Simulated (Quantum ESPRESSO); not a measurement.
# Energy and gap at +3 % biaxial strain: puckered GeS, 1 layer

How the rows were computed: Quantum ESPRESSO 7.5 driven by ASE, PBE, GBRV ultrasoft, ESM (bc1); atomic heights clamped; cell area 16.501 Å² at zero strain.

```tsv
strain (%)	energy (meV a cell)	gap on the mesh (eV)
−3	78.15	1.521
−1.5	18.47	1.733
0	0.00	1.792
+1.5	16.90	1.836
```

**Question.** What are energy and gap at +3 %, and how stiff is the sheet?

**Worked estimate.** About zero, E'' = (18.47 + 16.90 − 2 × 0.00)/1.5² = 15.72 meV per %² and E' = (16.90 − 18.47)/3 = −0.52 meV per %. With E = A K ε², where K = (C11 + C22)/2 + C12 (C11 + C12 for a hexagonal sheet), K = 15.72 × 10/(2 × 16.501) × 16.02 = 76 N/m. The parabola gives E(+3 %) = 0.00 + 3 × (−0.52) + 4.5 × 15.72 = 69.2 meV. Continuing the last slope, the gap is 2 × 1.836 − 1.792 = 1.880 eV.

**Check.** E = 64.1 meV and the gap 1.882 eV. The parabola misses by +5.0 meV, too high, since bonds soften under tension. The gap's line misses by −0.002 eV.

**Limits.** Clamped heights stiffen sheets with several planes. Semilocal gap, no spin-orbit coupling.

Run time: 17 min on 2 MPI ranks of Arm Neoverse V1, shared host (Quantum ESPRESSO, whole script of 5 runs, PBE, GeS, k-mesh 8×12×1, cutoff 40 Ry).

[Logs are printed without paths, hosts, clocks, repeated set-up lines and the standing remarks that a program may print on its own settings, such as how far it seeks lower states.]
